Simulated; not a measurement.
Records of electronic-structure calculations.

**Ta2O5 (98 atoms): melt and quench**

The cell holds 98 atoms: 70 O and 28 Ta. Cell: a = 11.372 Å, b = 11.219 Å, c = 11.209 Å, α = 89.4°, β = 91.1°, γ = 86.2°. 98 atoms (70 O, 28 Ta) packed at random in a cube at 7.49 g/cm^3 and pushed apart as soft spheres, cations and anions kept from their own kind; a start for melting by ab initio MD, not an equilibrated structure.; then relaxed.

- method: Kohn-Sham DFT, PBE, PAW (set soft_2), plane waves (and 1 further level or step)
- program: unnamed code
- settings of one run: cutoff 420 eV, 1×1×1 k-mesh, Fermi-Dirac occupations, smearing width 0.05 eV, threads 32, repeats 1×1×1, PAW set soft 2
- cost: 8 runs, 25 min in all on 1 × NVIDIA GB200 with 32 threads of Arm Neoverse V2, shared host (the runs of this entry)
- notes: One k-point samples the zone, so gaps and level spacings can miss the band edges. The program’s warnings: xc potential rough in thin density. Held at 300 K: with the cutoffs above, 69 % of O atoms have 2 and 57 % of Ta atoms have 6 bonded neighbours. The highest filled and lowest empty levels differ by 3.23 eV (at Γ alone); a semilocal functional tends to put such gaps too low. In a disordered cell it changes from sample to sample, and tail or defect levels can set it. The levels lack spin–orbit coupling, which is large for the heavy elements here.
- mean temperature, second half (liquid at 2550 K): 2637 K
- temperature swing, second half (liquid at 2550 K): 162.6 K
- mean pressure, second half (liquid at 2550 K): 3.963 GPa
- slope of the conserved energy against time, by least squares (liquid at 2550 K): -0.1765 meV/atom/ps
- mean temperature, second half (held at 300 K): 304.5 K
- temperature swing, second half (held at 300 K): 26.84 K
- slope of the conserved energy against time, by least squares (held at 300 K): -0.012 meV/atom/ps
- energy change in the relaxation (cell and atoms relaxed): -50.53 meV/atom
- r.m.s. displacement (cell and atoms relaxed): 0.369 Å
- largest displacement (cell and atoms relaxed): 1.051 Å
- free energy per atom: -3244.0687 eV/atom
- density: 7.2 g/cm³
- pressure: 0.02075 GPa
- r.m.s. force component: 0.00683 eV/Å
- spacing of highest filled and lowest empty level: 3.235 eV
- wall time of the 8 DFT runs: 25 min

Melting at 3400 K: by the end of the lags followed (0.49 ps), the least mobile element has a mean square displacement of 1.2 Å², too little over such short lags to show that the memory of the start is lost. Liquid at 2550 K: by the end of the lags followed (0.51 ps), the least mobile element has a mean square displacement of 0.79 Å², too little over such short lags to show that the memory of the start is lost.

[Hosts, paths, dates, database ids (printed as entryN), source tags and the programs' standing remarks are cut or masked in the printed files.]
